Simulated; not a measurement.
# Be10PdAu (Au on 50 % of the Pd sites, one arrangement): spectral function in the small cell's zone, part 3 of 3

How much of the parent's band structure survives the second element in Be10PdAu (Au on 50 % of the Pd sites, one arrangement)? Spin–orbit coupling is left out of the bands unless a step names it.

DFT, PBEsol, plane-wave PAW, default files, scalar-relativistic (the session's first sound run).

So far: The starting structure; Relaxation; Unfolding onto the small cell.

The structure was built from a prototype and need not be the compound's stable phase.

## 3. Unfolding onto the small cell (continued)

States with weight above 0.08 nearest the zero at Γ of the zone, within the window kept, -9.0 to 2.8 eV (levels that the program groups as degenerate share a row):

```tsv
E (eV)	weight, total
-5.08	0.32
-4.78	0.43
-4.70	0.38
-3.99	0.99
-1.05	0.34
-0.81	1.98
-0.69	0.67
2.23	0.98
2.42	1.98
2.42	0.99
```

States with weight above 0.08 nearest the zero at X of the zone, within the window kept, -9.0 to 2.8 eV (levels that the program groups as degenerate share a row):

```tsv
E (eV)	weight, total
-5.29	0.50
-4.97	1.00
-4.56	0.50
-4.53	0.50
-4.35	1.00
-4.30	0.50
-4.15	0.50
-2.76	0.50
-2.58	0.50
-0.91	1.00
```

States with weight above 0.08 nearest the zero at U of the zone, within the window kept, -9.0 to 2.8 eV (levels that the program groups as degenerate share a row):

```tsv
E (eV)	weight, total
-5.22	0.61
-5.17	0.40
-4.95	0.29
-4.41	0.67
-4.19	0.69
-3.75	0.15
-3.52	0.57
-3.29	0.52
-2.22	0.94
0.13	0.98
```

States with weight above 0.08 nearest the zero at K of the zone, within the window kept, -9.0 to 2.8 eV (levels that the program groups as degenerate share a row):

```tsv
E (eV)	weight, total
-5.22	0.61
-5.17	0.40
-4.95	0.29
-4.41	0.67
-4.19	0.69
-3.75	0.15
-3.52	0.57
-3.29	0.52
-2.22	0.94
0.13	0.98
```

The largest force component on a free atom is 0.008 eV/Å, so the atoms are at rest for these settings too. At the Fermi level the DOS is 1.84 states/eV a cell.

## 4. With r²SCAN

This step: DFT, r2SCAN, plane-wave PAW, default files, scalar-relativistic.

The run is repeated with r²SCAN on the same cell, to see how much the levels hang on the functional.

File input.yaml:

```yaml
crystal:
  lattice:
    - [6.0515624772, 0.0, 0.0]
    - [0.0, 6.0515624772, 0.0]
    - [0.0, 0.0, 6.0515624772]
  atoms:
    - { symbol: Pd, position: [0.0, 0.0, 0.0] }
    - { symbol: Au, position: [0.5, 0.5, 0.0] }
    - { symbol: Au, position: [0.5, 0.0, 0.5] }
    - { symbol: Pd, position: [0.0, 0.5, 0.5] }
    - { symbol: Be, position: [0.3710734444, 0.3764963302, 0.3764963302] }
    - { symbol: Be, position: [0.8783618653, 0.8733536228, 0.3733536228] }
    - { symbol: Be, position: [0.8783618653, 0.3733536228, 0.8733536228] }
    - { symbol: Be, position: [0.3710734444, 0.8764963302, 0.8764963302] }
    - { symbol: Be, position: [0.3710734444, 0.6235036698, 0.6235036698] }
    - { symbol: Be, position: [0.8783618653, 0.1266463772, 0.6266463772] }
    - { symbol: Be, position: [0.8783618653, 0.6266463772, 0.1266463772] }
    - { symbol: Be, position: [0.3710734444, 0.1235036698, 0.1235036698] }
    - { symbol: Be, position: [0.6289265556, 0.6235036698, 0.3764963302] }
    - { symbol: Be, position: [0.1216381347, 0.1266463772, 0.3733536228] }
    - { symbol: Be, position: [0.1216381347, 0.6266463772, 0.8733536228] }
    - { symbol: Be, position: [0.6289265556, 0.1235036698, 0.8764963302] }
    - { symbol: Be, position: [0.6289265556, 0.3764963302, 0.6235036698] }
    - { symbol: Be, position: [0.1216381347, 0.8733536228, 0.6266463772] }
    - { symbol: Be, position: [0.1216381347, 0.3733536228, 0.1266463772] }
    - { symbol: Be, position: [0.6289265556, 0.8764963302, 0.1235036698] }
    - { symbol: Be, position: [0.7617609833, 0.75, 0.75] }
    - { symbol: Be, position: [0.2382390167, 0.25, 0.75] }
    - { symbol: Be, position: [0.2382390167, 0.75, 0.25] }
    - { symbol: Be, position: [0.7617609833, 0.25, 0.25] }
kpoints:
  mp_grid: { grid: [6, 6, 6] }
scf:
  occupations: { method: fermi_dirac, width: 0.05 }
  n_extra_bands: 25
hamiltonian:
  xc: r2scan
  pseudopotentials: { kind: paw }
output:
  forces: true
  stress: true
  eigenstates:
    kpoints:
      - [0.0, 0.0, 0.0]
      - [0.0, 0.0, -0.1]
      - [0.0, 0.0, -0.2]
      - [0.0, 0.0, -0.3]
      - [0.0, 0.0, -0.4]
      - [0.0, 0.0, -0.5]
      # [... 32 more points ...]
      - [0.25, 0.0, 0.0]
      - [0.125, 0.0, 0.0]
    e_range: [-9.0, 4.0]
    unfold: { supercell_matrix: [[-1, 1, 1], [1, -1, 1], [1, 1, -1]] }
```

On the command line:

```console
$ dft run input.yaml --threads 8 --pin off --max-ram 12288MiB --backend cpu --events-out ev --progress --plain --runs-dir out
```

Numbers of over 12 decimals in the logs are rounded to 6 here.

Log:

```text
[...]
Crystal: 24 atoms, lattice volume = 221.617 Å³
Basis set: ecut = 500 eV, 5575 PW (Γ), exchange–correlation on 180×180×180 points (64 copies of the dense FFT grid, shifted against one another)
Bands: 82, of which v1, the nominal top of the filled ones, is band 57 counted from 1 (56 counted from 0)
Symmetry: 16 space group operations
[...]
k-points: 40 of 216 (time reversal used)
[...]
SCF iter   1: F=—  HF=-42170.355269 eV  |F-HF|=—  |Δ(HF+E_count)|=         —  Δρ=8.13e-3  dr2=2.08e-1  dr2_τ=5.68e-1  ethr=1.77e-3  ⟨swp⟩=9.1  Hψ=18208  notcnv=0  defer=358
[...]
SCF iter   7: F=-42170.548902 eV  HF=-42170.548902 eV  |F-HF|=3.44e-9  |Δ(HF+E_count)|=   2.30e-7  Δρ=4.79e-6  dr2=2.92e-8  dr2_τ=2.28e-9  ethr=8.77e-11  ⟨swp⟩=13.2  Hψ=19260  notcnv=0
SCF 1 converged in 7 iterations: F = -42170.548902 eV  dr2 = 2.92e-8
[...]
SCF converged after 7 iterations
Free energy (F): -42170.548902 eV
[...]
Internal energy: -42170.533512 eV  (E = F + TS)
E sigma→0 (E₀):  -42170.541207 eV
Entropy (-TS):   -0.015390 eV (-0.641 meV/atom)
Fermi energy:    12.130773 eV
[...]
--- Forces (eV/Å), atoms counted from 1 ---
  atom   1  Pd     0.00000000     0.00000000    -0.00000000
  atom   2  Au    -0.00000000    -0.00000000    -0.00000000
  atom   3  Au     0.00000000    -0.00000000    -0.00000000
  atom   4  Pd     0.00000000     0.00000000    -0.00000000
  atom   5  Be     0.00735147     0.00126294     0.00126294
  atom   6  Be    -0.00656630     0.00719476     0.00719476
  atom   7  Be    -0.00656630     0.00719476     0.00719476
  atom   8  Be     0.00735147     0.00126294     0.00126294
  atom   9  Be     0.00735147    -0.00126294    -0.00126294
  atom  10  Be    -0.00656630    -0.00719476    -0.00719476
  atom  11  Be    -0.00656630    -0.00719476    -0.00719476
  atom  12  Be     0.00735147    -0.00126294    -0.00126294
  atom  13  Be    -0.00735147    -0.00126294     0.00126294
  atom  14  Be     0.00656630    -0.00719476     0.00719476
  atom  15  Be     0.00656630    -0.00719476     0.00719476
  atom  16  Be    -0.00735147    -0.00126294     0.00126294
  atom  17  Be    -0.00735147     0.00126294    -0.00126294
  atom  18  Be     0.00656630     0.00719476    -0.00719476
  atom  19  Be     0.00656630     0.00719476    -0.00719476
  atom  20  Be    -0.00735147     0.00126294    -0.00126294
  atom  21  Be    -0.01826863     0.00000000     0.00000000
  atom  22  Be     0.01826863    -0.00000000     0.00000000
  atom  23  Be     0.01826863     0.00000000     0.00000000
  atom  24  Be    -0.01826863    -0.00000000     0.00000000
  max |Σ_I F_I| component: 4.60e-17 eV/Å
--- Stress (GPa, compression-positive) ---
       -0.797081       0.000000       0.000000
        0.000000      -1.134330       0.000000
       -0.000000       0.000000      -1.134330
  P = ⅓ Tr σ = -1.0219 GPa (-10.219 kbar)
--- Band table (eV; the first three rows and the last of 40) ---
  k-point 0: bands = [... 53 lower, 11.0010, 11.1394, 11.1394, 11.2727, 11.2727, 11.3841, 14.4961, 14.6833, ... 21 higher]
  k-point 1: bands = [... 53 lower, 10.8372, 10.9156, 11.1623, 11.2155, 11.2598, 11.3091, 13.8248, 14.8889, ... 21 higher]
  k-point 2: bands = [... 53 lower, 10.6406, 10.6719, 10.7274, 11.3973, 11.5254, 11.5279, 12.4120, 15.7493, ... 21 higher]
  k-point 39: bands = [... 53 lower, 10.0020, 10.0801, 10.0801, 13.4915, 13.4915, 13.4952, 13.4952, 13.6308, ... 21 higher]
```

The job ended after 85 s (8 threads of Arm Neoverse N1, shared host; peak memory 1.9 GiB; 11 min of CPU time).

This step gave:

```yaml
free_energy: -42170.5489 eV
energy_at_zero_smearing: -42170.5412 eV
smearing_term_ts: 0.01539 eV
fermi_energy: 12.13 eV
pressure: -1.022 GPa
```

A(k,E), total over k along the path and E. Zero: Fermi level.

Ten even steps from '_' (0.0 eV⁻¹) to '@' (4.4 eV⁻¹), each cell a mean:
```
@@++__________________::__..::==##@@++::::::::........______
==::__________________..------::====##++........::..________
__..__________________..--____....____--**++++++::__________
__..__________________..__::__::__________..::......________
____::____________________..--____________________::________
____....__________..::______________________________::______
--..__::::..____....________::--::--..______________::--..__
%%**..__..::----::________..____**####++..__________::::::--
__--==..__________________..__::::__..::++::______......____
____==--__________::::__::____==____..____==++--::::____::__
______**..__::::::....==::__==________::____..--::______..::
______..##--....____..::::++::__________--::..::==..______..
____..--++==______----..::::____________..::::::::--......__
----::....++++--++--::--::::------------..________--==------
::........--**##==----::::::......::....::------::::++****%%
::..::....::==++++==--::::::::::::::::::==++==++==--::----==
__......--++----::::--==**====::..__..::........::--::....--
======++++------==------::::----======--::--------------==--
++++++==::........----......::==++++++++==----::....::::::..
==--==----::::::::......--++++============----======--==::::
____....::==========--==++--......__....::..______..------==
______________....==++--__________________::..__..--++==::..
```
Columns: k along the path (Å⁻¹) from 0 to 4.66 (not evenly spaced); rows upwards: E (eV) from -8.7 to 2.90.

Peaks of A(k,E) at the labelled points: for each region the eleven nearest the zero at most, each over 6 % of that point's highest, and the highest may be left out; weight and spread sum the levels within three half widths or 0.3 eV, so near peaks share levels. Peaks of the spectral function, the first 40 of 60 rows:

```tsv
point	weight on	E (eV)	A (1/eV)	weight near the peak	rms spread of levels (eV)
Γ	total	-7.78	0.642	0.133	0
Γ	total	-7.2	5.293	1.589	0
Γ	total	-6.86	2.767	0.626	-
Γ	total	-6.48	3.586	1.394	0.059
Γ	total	-5.34	1.293	0.739	0.15
Γ	total	-5	2.195	0.801	0.052
Γ	total	-4.2	3.225	0.99	0
Γ	total	-0.84	7.43	2.994	0.102
Γ	total	2.56	10.09	3.957	0.082
X	total	-8.14	3.341	1	-
X	total	-7.72	3.374	1	0
X	total	-6.58	2.033	1	0.102
X	total	-6.38	2.073	1	0.102
X	total	-5.86	2.017	1	0.142
X	total	-5.56	2.211	1	0.142
X	total	-5.24	3.693	1	-
X	total	-4.66	5.249	3	0.14
X	total	-2.92	2.013	1	0.092
X	total	-2.74	2.01	1	0.092
X	total	-1	3.182	1	0
U	total	-6.38	1.777	1.021	0.122
U	total	-5.76	1.928	1.441	0.121
U	total	-5.52	3.465	1.726	0.174
U	total	-5.24	1.488	1.309	0.119
U	total	-4.66	2.589	1.345	0.12
U	total	-4.42	2.636	1.345	0.12
U	total	-3.74	2.293	1.253	0.168
U	total	-3.5	1.939	1.096	0.13
U	total	-2.36	3.104	0.983	0.024
U	total	0.14	3.13	0.983	0
K	total	-6.38	1.777	1.021	0.122
K	total	-5.76	1.928	1.441	0.121
K	total	-5.52	3.465	1.726	0.174
K	total	-5.24	1.488	1.309	0.119
K	total	-4.66	2.589	1.345	0.12
K	total	-4.42	2.636	1.345	0.12
K	total	-3.74	2.293	1.253	0.168
K	total	-3.5	1.939	1.096	0.13
K	total	-2.36	3.104	0.983	0.024
K	total	0.14	3.13	0.983	0
```

Levels are drawn here with a half width of 0.1 eV, so heights of A(k,E) don't compare between steps with other widths.

## 5. Results

```
least gap of the main run, on its meshes and path                                                       : under 0.05 eV or none
weight of the stored levels near the edges (6 eV each way at most) held by levels of under half a state : 15 %, in 5.1 levels a point
strongest listed peak within 13 eV of the zero, at 1486.7 eV                                            : 6.8 eV binding, mostly Au 5d
strongest listed peak within 13 eV of the zero, at 21.2 eV                                              : 5.0 eV binding, mostly Pd 4d
Au 5d centre of the filled part                                                                         : -6.39 eV (9.7 states an atom)
```

What this shows: In Be10PdAu (Au on 50 % of the Pd sites, one arrangement), 49 % of the unfolded weight of the stored levels near the edges (6 eV each way at most) lies in levels of weight 0.8 or more, which follow one band of the small cell, and 15 % in levels under 0.5; close or degenerate levels can share a band's weight without a visible splitting, and the cell has no clear gap on its mesh. At 21.2 eV the valence spectrum has its highest listed peaks within 10.8 eV at 5.0 eV (Pd 4d) and 6.8 eV (Au 5d). At 1486.7 eV the valence spectrum has its highest listed peaks within 12.5 eV at 5.0 eV (Pd 4d) and 6.8 eV (Au 5d). The shell named is the one with most of the intensity, cross sections included, not always the one with most states there. Semilocal functionals put filled localised shells such as Au 5d too near the top of the filled states. Spin–orbit coupling is left out, which matters for the heavy atoms here. Point labels of the unfolded spectra are those of the small cell's ideal zone; band tables of other cells use their own zones, and a strained cell shifts the points a little. One cell of 24 atoms and one direction of each star were sampled; over many such cells the split levels would merge into broadened bands.

[Logs are printed without paths, hosts, clocks, repeated set-up lines and the standing remarks that a program may print on its own settings, such as how far it seeks lower states.]

[Hosts, paths, dates, database ids (printed as entryN), source tags and the programs' standing remarks are cut or masked in the printed files.]

[Maps of the electrostatic potential energy from the program leave out the sawtooth potential of an applied field or a dipole correction, so their vacuum need not be flat; work functions include it.]
